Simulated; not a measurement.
## Effective band structure of PbHgF4 (Hg on 50 % of the Pb sites, one arrangement)

Aim: the bands of PbHgF4 (Hg on 50 % of the Pb sites, one arrangement) unfolded onto the small cell's zone, to see what the second element does to them.

Main program and level: unnamed code; DFT, PBEsol, plane-wave PAW, default files, scalar-relativistic, in the first sound run; inputs show where later runs differ.

The structure was built from a prototype and need not be the compound's stable phase.

## (1) The starting structure

Symmetry: P4/mmm, No. 123, tetragonal system. The conventional cell has a = 4.089 Å, b = 4.089 Å, c = 5.782 Å, α = 90.00°, β = 90.00°, γ = 90.00°. Nearest to Hg lie 8 F at 2.50 Å. Nearest to Pb lie 8 F at 2.50 Å. Nearest to F lie 2 Hg at 2.50 Å and 2 Pb at 2.50 Å. It derives from PbF2. How the cell was made: substitutional alloy; site: Pb; solute: Hg; fraction 0.5; sites picked by the rule 'clustered', which a small cell need not show; lattice typed at the start. Farther neighbours and most contacts between anions are not listed.

## (2) Relaxing the atoms

Atoms near a foreign or missing neighbour move off the ideal sites, so they are relaxed first.

input.yaml reads:

```yaml
crystal:
  lattice:
    - [5.782075, 0.0, 0.0]
    - [0.0, 5.782075, 0.0]
    - [0.0, 0.0, 5.782075]
  atoms:
    - { symbol: Hg, position: [0.0, 0.0, 0.0] }
    - { symbol: Hg, position: [0.5, 0.5, 0.0] }
    - { symbol: Pb, position: [0.5, 0.0, 0.5] }
    - { symbol: Pb, position: [0.0, 0.5, 0.5] }
    - { symbol: F, position: [0.75, 0.75, 0.75] }
    - { symbol: F, position: [0.25, 0.25, 0.75] }
    - { symbol: F, position: [0.25, 0.75, 0.25] }
    - { symbol: F, position: [0.75, 0.25, 0.25] }
    - { symbol: F, position: [0.25, 0.25, 0.25] }
    - { symbol: F, position: [0.75, 0.75, 0.25] }
    - { symbol: F, position: [0.75, 0.25, 0.75] }
    - { symbol: F, position: [0.25, 0.75, 0.75] }
kpoints:
  mp_grid: { grid: [4, 4, 4] }
scf:
  occupations: { method: fermi_dirac, width: 0.02 }
  n_extra_bands: 11
hamiltonian:
  xc: pbesol
  pseudopotentials: { kind: paw }
output:
  forces: true
relax:
  f_tol: 0.04
  max_steps: 40
```

The run is started by

```
$ dft run input.yaml --threads 8 --pin off --max-ram 12288MiB --backend cpu --events-out ev --progress --plain --runs-dir out
```

Numbers of over 12 decimals in the logs are rounded to 6 here.

What it wrote:

```text
scf.n_extra_bands = 11 over 62 filled bands (N_el = 124.0): the run solves 73 bands
Engine: dft, x86_64-unknown-linux-gnu
Pseudopotentials: kind: paw
Pseudopotential: Hg, paw, valence charge 20, recommended cutoff 420 eV (normal), Hg.paw
Pseudopotential: Pb, paw, valence charge 14, recommended cutoff 420 eV (normal), Pb.paw
Pseudopotential: F, paw, valence charge 7, recommended cutoff 420 eV (normal), F.paw
Functional definition: PBEsol
  exchange = pbesol_x
  correlation = pbesol_c
Crystal: 12 atoms, lattice volume = 193.309 Å³
Basis set: ecut = 420 eV, 3791 PW (Γ), exchange–correlation on 80×80×80 points (8 copies of the dense FFT grid, shifted against one another)
Bands: 73, of which v1, the nominal top of the filled ones, is band 62 counted from 1 (61 counted from 0)
Symmetry: 32 space group operations
Space group: P4/mmm (ITA 123), of the structure as read, at distance tolerance 5.8e-5 Å
k-points: 18 of 64
Non-local potential: Hg, projectors of the file, l = 0: 3, l = 1: 2, l = 2: 2, l = 3: 1
Non-local potential: Pb, projectors of the file, l = 0: 2, l = 1: 2, l = 2: 2, l = 3: 2
Non-local potential: F, projectors of the file, l = 0: 2, l = 1: 2, l = 2: 1
PAW form: soft (Blöchl's): semilocal exchange-correlation on the pseudo side does not see the compensation charge
PAW frozen core: Hg, regenerated for the run's functional, and the local potential with it (the file was generated under x = pbe(κ = 0.804, μ = 0.219515), c = pbe(β = 0.066725))
PAW frozen core: Pb, regenerated for the run's functional, and the local potential with it (the file was generated under x = pbe(κ = 0.804, μ = 0.219515), c = pbe(β = 0.066725))
PAW frozen core: F, regenerated for the run's functional, and the local potential with it (the file was generated under x = pbe(κ = 0.804, μ = 0.219515), c = pbe(β = 0.066725))
PAW one-centre angular grid: Hg, 590 points (default); XC on 64 Gauss nodes
PAW one-centre angular grid: Pb, 590 points (default); XC on 64 Gauss nodes
PAW one-centre angular grid: F, 110 points (default); XC on 64 Gauss nodes
Initial density: superposition of atomic densities (neutral atoms: chi_scale 0, normalization atom), corrected by the library's trained network
Initial wavefunctions: pseudopotential atomic-orbital guess
Functional: x = pbesol(κ = 0.804, μ = 0.123457), c = pbesol(β = 0.046)
SCF iter   1: F=—  HF=-57249.450960 eV  |F-HF|=—  |Δ(HF+E_count)|=         —  Δρ=1.64e-2  dr2=3.50e-1  ethr=1.77e-3  ⟨swp⟩=6.1  Hψ=4639  notcnv=0  defer=6
preconditioner: auto → Resta (q_TF=auto, 2.534 Å⁻¹)  ε∞=4.7  [insulator: Δε(μ)=1.150 eV  Ē_g=14.389 eV  σ=0.020 eV  W_gap=1.00  n_scr=56 (ndim 8)  ℏωp=27.8 eV  f_vac=0.132  D(μ)=0.00/eV (n_scr^D=0)  ε∞_Penn≈4.7]
SCF iter   2: F=—  HF=-57249.363999 eV  |F-HF|=—  |Δ(HF+E_count)|=   8.70e-2  Δρ=3.92e-3  dr2=1.24e-2  ethr=2.83e-4  ⟨swp⟩=2.3  Hψ=2591  notcnv=0  defer=76
SCF iter   3: F=—  HF=-57249.361522 eV  |F-HF|=—  |Δ(HF+E_count)|=   2.48e-3  Δρ=1.23e-3  dr2=1.65e-3  ethr=9.98e-6  ⟨swp⟩=2.1  Hψ=2283  notcnv=0  defer=76
SCF iter   4: F=—  HF=-57249.361931 eV  |F-HF|=—  |Δ(HF+E_count)|=   4.09e-4  Δρ=2.33e-4  dr2=6.63e-5  ethr=1.33e-6  ⟨swp⟩=2.0  Hψ=2118  notcnv=0  defer=76
iter 5 did not close the SCF: its close was put off for the readings that it lacked (scf_convergence_deferred on its scf_iter line)
SCF iter   5: F=-57249.362022 eV  HF=-57249.362014 eV  |F-HF|=7.94e-6  |Δ(HF+E_count)|=   8.28e-5  Δρ=3.74e-5  dr2=2.61e-6  ethr=5.34e-8  ⟨swp⟩=2.0  Hψ=1912  notcnv=0  defer=76
SCF iter   6: F=-57249.362023 eV  HF=-57249.362022 eV  |F-HF|=1.22e-6  |Δ(HF+E_count)|=   8.25e-6  Δρ=9.64e-6  dr2=3.71e-7  ethr=2.11e-9  ⟨swp⟩=1.8  Hψ=3852  notcnv=0
SCF 1 converged in 6 iterations: F = -57249.362023 eV  dr2 = 3.71e-7
  greatest PAW one-centre occupation: 1.000 electrons in one spin orbital (limit 2), on the Hg atom at site 1 (counted from 0), in its partial waves of l = 0
relax step   1: F+E_penalty+E_count = -57249.36202309 eV  Δ(F+E_penalty+E_count) = +0.000e0 eV  max|allowed force component| = 5.254e-1 eV/Å  Δτ_max = 0.0000 Å  (6 SCF iters, dr2 threshold 4.00e-5 eV, accepted)
Initial density: handed on by an earlier stage of this run
Initial wavefunctions: those handed on with the density
iter 1 solved again at ethr=2.56e-4 eV; its pass at ethr=3.10e-3 eV (dr2=3.18e-1 eV) is discarded
SCF iter   1: F=—  HF=-57249.515583 eV  |F-HF|=—  |Δ(HF+E_count)|=         —  Δρ=1.83e-2  dr2=3.19e-1  ethr=2.56e-4  ⟨swp⟩=1.4  Hψ=4886  notcnv=0  defer=64
preconditioner: auto → Resta (q_TF=auto, 2.534 Å⁻¹)  ε∞=4.8  [insulator: Δε(μ)=2.098 eV  Ē_g=14.310 eV  σ=0.020 eV  W_gap=1.00  n_scr=56 (ndim 8)  ℏωp=27.8 eV  f_vac=0.134  D(μ)=0.00/eV (n_scr^D=0)  ε∞_Penn≈4.8]
SCF iter   2: F=—  HF=-57249.406710 eV  |F-HF|=—  |Δ(HF+E_count)|=   1.09e-1  Δρ=8.18e-3  dr2=6.89e-2  ethr=2.56e-4  ⟨swp⟩=2.1  Hψ=1757  notcnv=0  defer=64
SCF iter   3: F=—  HF=-57249.382338 eV  |F-HF|=—  |Δ(HF+E_count)|=   2.44e-2  Δρ=2.19e-3  dr2=4.26e-3  ethr=5.56e-5  ⟨swp⟩=2.8  Hψ=2480  notcnv=0  defer=67
SCF iter   4: F=—  HF=-57249.381183 eV  |F-HF|=—  |Δ(HF+E_count)|=   1.15e-3  Δρ=7.04e-4  dr2=3.44e-4  ethr=3.44e-6  ⟨swp⟩=2.0  Hψ=2344  notcnv=0  defer=67
SCF iter   5: F=—  HF=-57249.381208 eV  |F-HF|=—  |Δ(HF+E_count)|=   2.48e-5  Δρ=9.46e-5  dr2=2.96e-5  ethr=2.78e-7  ⟨swp⟩=2.3  Hψ=1833  notcnv=0  defer=67
SCF iter   6: F=-57249.381224 eV  HF=-57249.381220 eV  |F-HF|=3.60e-6  |Δ(HF+E_count)|=   1.23e-5  Δρ=2.58e-5  dr2=2.58e-6  ethr=1.39e-8  ⟨swp⟩=4.0  Hψ=4230  notcnv=0
SCF 2 converged in 6 iterations: F = -57249.381224 eV  dr2 = 2.58e-6
relax step   2: F+E_penalty+E_count = -57249.38122374 eV  Δ(F+E_penalty+E_count) = -1.920e-2 eV  max|allowed force component| = 5.142e-1 eV/Å  Δτ_max = 0.1369 Å  (6 SCF iters, dr2 threshold 1.73e-5 eV, accepted)
SCF iter   1: F=—  HF=-57249.545192 eV  |F-HF|=—  |Δ(HF+E_count)|=         —  Δρ=8.93e-3  dr2=7.55e-2  ethr=5.56e-4  ⟨swp⟩=4.1  Hψ=3106  notcnv=0  defer=69
preconditioner: auto → Resta (q_TF=auto, 2.534 Å⁻¹)  ε∞=4.7  [insulator: Δε(μ)=1.661 eV  Ē_g=14.414 eV  σ=0.020 eV  W_gap=1.00  n_scr=56 (ndim 8)  ℏωp=27.8 eV  f_vac=0.135  D(μ)=0.00/eV (n_scr^D=0)  ε∞_Penn≈4.7]
SCF iter   2: F=—  HF=-57249.519223 eV  |F-HF|=—  |Δ(HF+E_count)|=   2.60e-2  Δρ=3.86e-3  dr2=1.49e-2  ethr=6.09e-5  ⟨swp⟩=2.1  Hψ=2012  notcnv=0  defer=69
SCF iter   3: F=—  HF=-57249.514044 eV  |F-HF|=—  |Δ(HF+E_count)|=   5.18e-3  Δρ=1.29e-3  dr2=1.72e-3  ethr=1.20e-5  ⟨swp⟩=2.0  Hψ=2339  notcnv=0  defer=69
SCF iter   4: F=—  HF=-57249.513662 eV  |F-HF|=—  |Δ(HF+E_count)|=   3.82e-4  Δρ=3.72e-4  dr2=7.85e-5  ethr=1.38e-6  ⟨swp⟩=2.0  Hψ=2177  notcnv=0  defer=69
SCF iter   5: F=-57249.513674 eV  HF=-57249.513673 eV  |F-HF|=1.30e-6  |Δ(HF+E_count)|=   1.06e-5  Δρ=4.04e-5  dr2=5.54e-6  ethr=1.33e-8  ⟨swp⟩=4.0  Hψ=4295  notcnv=0
SCF 3 converged in 5 iterations: F = -57249.513674 eV  dr2 = 5.54e-6
relax step   3: F+E_penalty+E_count = -57249.51367396 eV  Δ(F+E_penalty+E_count) = -1.325e-1 eV  max|allowed force component| = 1.311e-2 eV/Å  Δτ_max = 0.0636 Å  (5 SCF iters, dr2 threshold 1.65e-5 eV, accepted)
iter 1 solved again at ethr=4.47e-9 eV; its pass at ethr=3.10e-3 eV (dr2=5.54e-6 eV) is discarded
SCF iter   1: F=—  HF=-57249.513815 eV  |F-HF|=—  |Δ(HF+E_count)|=         —  Δρ=4.05e-5  dr2=5.55e-6  ethr=4.47e-9  ⟨swp⟩=1.0  Hψ=3168  notcnv=0  defer=69
preconditioner: auto → Resta (q_TF=auto, 2.534 Å⁻¹)  ε∞=4.7  [insulator: Δε(μ)=1.724 eV  Ē_g=14.417 eV  σ=0.020 eV  W_gap=1.00  n_scr=56 (ndim 8)  ℏωp=27.8 eV  f_vac=0.135  D(μ)=0.00/eV (n_scr^D=0)  ε∞_Penn≈4.7]
SCF iter   2: F=—  HF=-57249.513673 eV  |F-HF|=—  |Δ(HF+E_count)|=   1.42e-4  Δρ=2.59e-5  dr2=2.91e-6  ethr=4.47e-9  ⟨swp⟩=2.2  Hψ=1629  notcnv=0  defer=69
SCF iter   3: F=—  HF=-57249.513675 eV  |F-HF|=—  |Δ(HF+E_count)|=   1.49e-6  Δρ=1.50e-5  dr2=3.71e-7  ethr=2.35e-9  ⟨swp⟩=2.0  Hψ=1893  notcnv=0  defer=69
SCF iter   4: F=-57249.513675 eV  HF=-57249.513675 eV  |F-HF|=1.09e-7  |Δ(HF+E_count)|=   1.49e-7  Δρ=5.13e-6  dr2=5.11e-8  ethr=8.06e-11  ⟨swp⟩=4.2  Hψ=4444  notcnv=0
SCF 4 converged in 4 iterations: F = -57249.513675 eV  dr2 = 5.11e-8
relax step   4: F+E_penalty+E_count = -57249.51367499 eV  Δ(F+E_penalty+E_count) = -1.030e-6 eV  max|allowed force component| = 1.307e-2 eV/Å  Δτ_max = 0.0000 Å  (4 SCF iters, accepted)
SCF converged after 4 iterations
Free energy (F): -57249.513675 eV
Harris-Foulkes:  -57249.513675 eV  (|F-HF|=1.09e-7)
Internal energy: -57249.513675 eV  (E = F + TS)
E sigma→0 (E₀):  -57249.513675 eV
Fermi energy:    6.659528 eV
--- Per-component energies (eV) ---
  E_band       = -1300.570854
  E_kinetic    = 3411.750891
  E_local      = -12804.604413  (includes V_loc(G=0)·N_el)
  E_nonlocal   = 1456.884973
  E_hartree    = 5144.613636
  E_xc         = -1497.533184
  E_vxc        = -1589.561024  (∫ρ·V_xc dr)
  E_paw        = -41651.744445  (= ΣΔE_a)
  E_vpaw       = -2064.289603  (= ΣTr[D̂ρ^β])
  E_aug_tail   = 0.017661  (compensation charges beyond the density's cutoff)
  E_ewald      = -11310.019870
  E_core_change = 1.121077  (= ΣΔE_core)
  E_smearing   = -0.000000  (= −TS)
  E_closure    = 0.000000  (closes the sum)
  Σ components = -57249.513675   (vs F -57249.513675, Δ=0.00e0)
--- Forces (eV/Å), atoms counted from 1 ---
  atom   1  Hg     0.00000000     0.00000000    -0.00000000
  atom   2  Hg     0.00000000    -0.00000000    -0.00000000
  atom   3  Pb     0.00000000     0.00000000     0.00000000
  atom   4  Pb     0.00000000     0.00000000     0.00000000
  atom   5  F     -0.00000000    -0.00000000    -0.01306708
  atom   6  F     -0.00000000    -0.00000000    -0.01306708
  atom   7  F      0.00000000    -0.00000000     0.01306708
  atom   8  F     -0.00000000    -0.00000000     0.01306708
  atom   9  F     -0.00000000    -0.00000000     0.01306708
  atom  10  F     -0.00000000    -0.00000000     0.01306708
  atom  11  F      0.00000000     0.00000000    -0.01306708
  atom  12  F      0.00000000     0.00000000    -0.01306708
  max |Σ_I F_I| component: 3.47e-18 eV/Å
--- Relaxed structure (4 steps of the walk, 4 accepted, 0 SCFs on fresh bases) ---
  F+E_penalty+E_count = -57249.51367499 eV   max|allowed force component| = 1.307e-2 eV/Å
  atoms:
    - { symbol: Hg, position: [0, 0, 4.000232848304013e-19] }
    - { symbol: Hg, position: [0.500000, 0.500000, 4.000232848304013e-19] }
    - { symbol: Pb, position: [0.500000, 0, 0.500000] }
    - { symbol: Pb, position: [0, 0.500000, 0.500000] }
    - { symbol: F, position: [0.75, 0.75, 0.762672] }
    - { symbol: F, position: [0.250000, 0.250000, 0.762672] }
    - { symbol: F, position: [0.250000, 0.75, 0.237328] }
    - { symbol: F, position: [0.75, 0.250000, 0.237328] }
    - { symbol: F, position: [0.250000, 0.250000, 0.237328] }
    - { symbol: F, position: [0.75, 0.75, 0.237328] }
    - { symbol: F, position: [0.75, 0.250000, 0.762672] }
    - { symbol: F, position: [0.250000, 0.75, 0.762672] }
```

Wall time 8.8 s (8 threads of Intel Xeon at 2.80GHz (Skylake/Cascade Lake), shared host); peak memory 1 GiB.

Relaxation path:

| step | energy less that of the first step (eV) | largest force component (eV/Å) |
| --- | --- | --- |
| 1 | 0.0000 | 0.5254 |
| 2 | -0.0192 | 0.5142 |
| 3 | -0.1517 | 0.0131 |
| 4 | -0.1517 | 0.0131 |

The run keeps the 32 symmetry operations that it works with, so distortions that break them were not tested.

The atoms that moved most (Å):

| atom | dx | dy | dz | length |
| --- | --- | --- | --- | --- |
| F6 | 0.000 | 0.000 | 0.073 | 0.073 |
| F5 | 0.000 | 0.000 | 0.073 | 0.073 |
| F11 | 0.000 | 0.000 | 0.073 | 0.073 |
| F12 | 0.000 | 0.000 | 0.073 | 0.073 |
| F9 | 0.000 | 0.000 | -0.073 | 0.073 |
| F10 | 0.000 | 0.000 | -0.073 | 0.073 |
| F8 | 0.000 | 0.000 | -0.073 | 0.073 |
| F7 | 0.000 | 0.000 | -0.073 | 0.073 |

Numbers from this step:

```yaml
free_energy: -57249.5137 eV
fermi_energy: 6.660 eV
gap_by_band_count: 1.723 eV
symmetry_operations: 32
```

The relaxation ends 13 meV an atom lower, with a largest force component of 0.013 eV/Å.

## (3) Effective bands

The supercell folds the bands of 4 small cells together. Projecting each state on the small cell's wave vectors undoes that and gives the initial-state part of what angle-resolved photoemission maps, without matrix elements.

input.yaml reads:

```yaml
crystal:
  lattice:
    - [5.782075, 0.0, 0.0]
    - [0.0, 5.782075, 0.0]
    - [0.0, 0.0, 5.782075]
  atoms:
    - { symbol: Hg, position: [0.0, 0.0, 0.0] }
    - { symbol: Hg, position: [0.5, 0.5, 0.0] }
    - { symbol: Pb, position: [0.5, 0.0, 0.5] }
    - { symbol: Pb, position: [0.0, 0.5, 0.5] }
    - { symbol: F, position: [0.75, 0.75, 0.7626718351] }
    - { symbol: F, position: [0.25, 0.25, 0.7626718351] }
    - { symbol: F, position: [0.25, 0.75, 0.2373281649] }
    - { symbol: F, position: [0.75, 0.25, 0.2373281649] }
    - { symbol: F, position: [0.25, 0.25, 0.2373281649] }
    - { symbol: F, position: [0.75, 0.75, 0.2373281649] }
    - { symbol: F, position: [0.75, 0.25, 0.7626718351] }
    - { symbol: F, position: [0.25, 0.75, 0.7626718351] }
kpoints:
  mp_grid: { grid: [4, 4, 4] }
scf:
  occupations: { method: fermi_dirac, width: 0.02 }
  n_extra_bands: 11
hamiltonian:
  xc: pbesol
  pseudopotentials: { kind: paw }
output:
  forces: true
  stress: true
  efg: { contact_densities: true }
  dos:
    projected: true
    de: 0.05
    e_range: [-30, 12]
    method: { smearing: { sigma: 0.1, scheme: gaussian } }
  eigenstates:
    kpoints:
      - [0.0, 0.0, 0.0]
      - [0.0, 0.1, 0.0]
      - [0.0, 0.2, 0.0]
      - [0.0, 0.3, 0.0]
      - [0.0, 0.4, 0.0]
      - [0.0, 0.5, 0.0]
      # [... 33 more points ...]
      - [0.25, 0.0, 0.0]
      - [0.125, 0.0, 0.0]
    e_range: [-9.0, 7.0]
    unfold: { supercell_matrix: [[-1, 1, 1], [1, -1, 1], [1, 1, -1]] }
  write_density: true
  write_potential: true
  elf: true
  volumetric_format: npy
```

What it wrote:

```text
[...]
Hg, Pb: output.efg is read without spin–orbit coupling, which moves field gradients at and beside such atoms by some per cent and up to a factor of two; PAW files take it under magnetization.noncollinear and magnetization.spin_orbit
[...]
Crystal: 12 atoms, lattice volume = 193.309 Å³
Basis set: ecut = 420 eV, 3791 PW (Γ), exchange–correlation on 80×80×80 points (8 copies of the dense FFT grid, shifted against one another)
Bands: 73, of which v1, the nominal top of the filled ones, is band 62 counted from 1 (61 counted from 0)
Symmetry: 32 space group operations
[...]
k-points: 18 of 64
[...]
SCF iter   1: F=—  HF=-57249.603283 eV  |F-HF|=—  |Δ(HF+E_count)|=         —  Δρ=1.63e-2  dr2=3.50e-1  ethr=1.77e-3  ⟨swp⟩=6.1  Hψ=4670  notcnv=0  defer=2
[...]
SCF iter   7: F=-57249.513675 eV  HF=-57249.513675 eV  |F-HF|=4.20e-8  |Δ(HF+E_count)|=   1.95e-7  Δρ=3.16e-6  dr2=3.89e-8  ethr=8.06e-11  ⟨swp⟩=13.6  Hψ=9425  notcnv=0
SCF 1 converged in 7 iterations: F = -57249.513675 eV  dr2 = 3.89e-8
[...]
NSCF: frozen V_eff on 41 k-points
SCF converged after 7 iterations
Free energy (F): -57249.513675 eV
[...]
Internal energy: -57249.513675 eV  (E = F + TS)
E sigma→0 (E₀):  -57249.513675 eV
Fermi energy:    6.659501 eV
[...]
--- Forces (eV/Å), atoms counted from 1 ---
  atom   1  Hg    -0.00000000    -0.00000000    -0.00000000
  atom   2  Hg     0.00000000    -0.00000000    -0.00000000
  atom   3  Pb     0.00000000    -0.00000000    -0.00000000
  atom   4  Pb     0.00000000     0.00000000    -0.00000000
  atom   5  F      0.00000000    -0.00000000    -0.01308248
  atom   6  F      0.00000000    -0.00000000    -0.01308248
  atom   7  F      0.00000000    -0.00000000     0.01308248
  atom   8  F      0.00000000    -0.00000000     0.01308248
  atom   9  F     -0.00000000    -0.00000000     0.01308248
  atom  10  F     -0.00000000    -0.00000000     0.01308248
  atom  11  F     -0.00000000    -0.00000000    -0.01308248
  atom  12  F     -0.00000000    -0.00000000    -0.01308248
  max |Σ_I F_I| component: 6.94e-18 eV/Å
--- Stress (GPa, compression-positive) ---
       -3.324228       0.000000       0.000000
        0.000000      -3.324228       0.000000
        0.000000       0.000000      -2.561983
  P = ⅓ Tr σ = -3.0701 GPa (-30.701 kbar)
--- PAW observables at the nuclei: V_zz in 10²¹ V/m², potentials from the cell's mean, atoms counted from 1 ---
  atom   1  Hg V_zz =    +1.541705   η = 0.0000   by run symmetry: allowed
            electrostatic potential = -16788.689204 V   contact ρ = 14110886.915487 e/Å³
  atom   2  Hg V_zz =    +1.541705   η = 0.0000   by run symmetry: allowed
            electrostatic potential = -16788.689204 V   contact ρ = 14110886.915487 e/Å³
  atom   3  Pb V_zz =    -0.894097   η = 0.0000   by run symmetry: allowed
            electrostatic potential = -17477.156380 V   contact ρ = 16512165.200269 e/Å³
  atom   4  Pb V_zz =    -0.894097   η = 0.0000   by run symmetry: allowed
            electrostatic potential = -17477.156380 V   contact ρ = 16512165.200269 e/Å³
  atom   5  F  V_zz =    -3.297408   η = 0.8377   by run symmetry: allowed
            electrostatic potential = -740.102331 V   contact ρ = 3111.641240 e/Å³
  atom   6  F  V_zz =    -3.297408   η = 0.8377   by run symmetry: allowed
            electrostatic potential = -740.102331 V   contact ρ = 3111.641240 e/Å³
  atom   7  F  V_zz =    -3.297408   η = 0.8377   by run symmetry: allowed
            electrostatic potential = -740.102331 V   contact ρ = 3111.641240 e/Å³
  atom   8  F  V_zz =    -3.297408   η = 0.8377   by run symmetry: allowed
            electrostatic potential = -740.102331 V   contact ρ = 3111.641240 e/Å³
  atom   9  F  V_zz =    -3.297408   η = 0.8377   by run symmetry: allowed
            electrostatic potential = -740.102331 V   contact ρ = 3111.641240 e/Å³
  atom  10  F  V_zz =    -3.297408   η = 0.8377   by run symmetry: allowed
            electrostatic potential = -740.102331 V   contact ρ = 3111.641240 e/Å³
  atom  11  F  V_zz =    -3.297408   η = 0.8377   by run symmetry: allowed
            electrostatic potential = -740.102331 V   contact ρ = 3111.641240 e/Å³
  atom  12  F  V_zz =    -3.297408   η = 0.8377   by run symmetry: allowed
            electrostatic potential = -740.102331 V   contact ρ = 3111.641240 e/Å³
--- Band table (eV; the first three rows and the last of 18) ---
  k-point 0: bands = [... 58 lower, 4.8514, 4.8514, 4.8649, 5.7328, 8.2609, 9.7603, 10.9668, 10.9668, ... 7 higher]
  k-point 1: bands = [... 58 lower, 4.8086, 4.8086, 4.8880, 5.7212, 7.9048, 9.7880, 11.3260, 11.3503, ... 7 higher]
  k-point 2: bands = [... 58 lower, 4.7651, 4.9096, 5.0546, 5.7087, 7.5105, 9.8155, 11.6896, 11.7981, ... 7 higher]
  k-point 17: bands = [... 58 lower, 4.7490, 4.7490, 5.7874, 5.7874, 9.1401, 9.1401, 10.8827, 10.8827, ... 7 higher]
```

Wall time 5.9 s (8 threads); peak memory 1.2 GiB; 36 s of CPU time.

Reading the cycles: dr2 is the Hartree energy of the density residual (eV), the measure of convergence; HF is the Harris–Foulkes estimate of the energy, which meets the free energy F at convergence.

Numbers from this step:

| Property | Result |
| --- | --- |
| pressure | -3.070 GPa |
| gap on the k-mesh | 1.723 eV |
| zero of energy | valence-band maximum |
| share of occupied states in no projected shell | 0.004 of the occupied states in the window |

(Part 1 of 3 ends here.)

[Logs are printed without paths, hosts, clocks, repeated set-up lines and the standing remarks that a program may print on its own settings, such as how far it seeks lower states.]

[Hosts, paths, dates, database ids (printed as entryN), source tags and the programs' standing remarks are cut or masked in the printed files.]

[Maps of the electrostatic potential energy from the program leave out the sawtooth potential of an applied field or a dipole correction, so their vacuum need not be flat; work functions include it.]
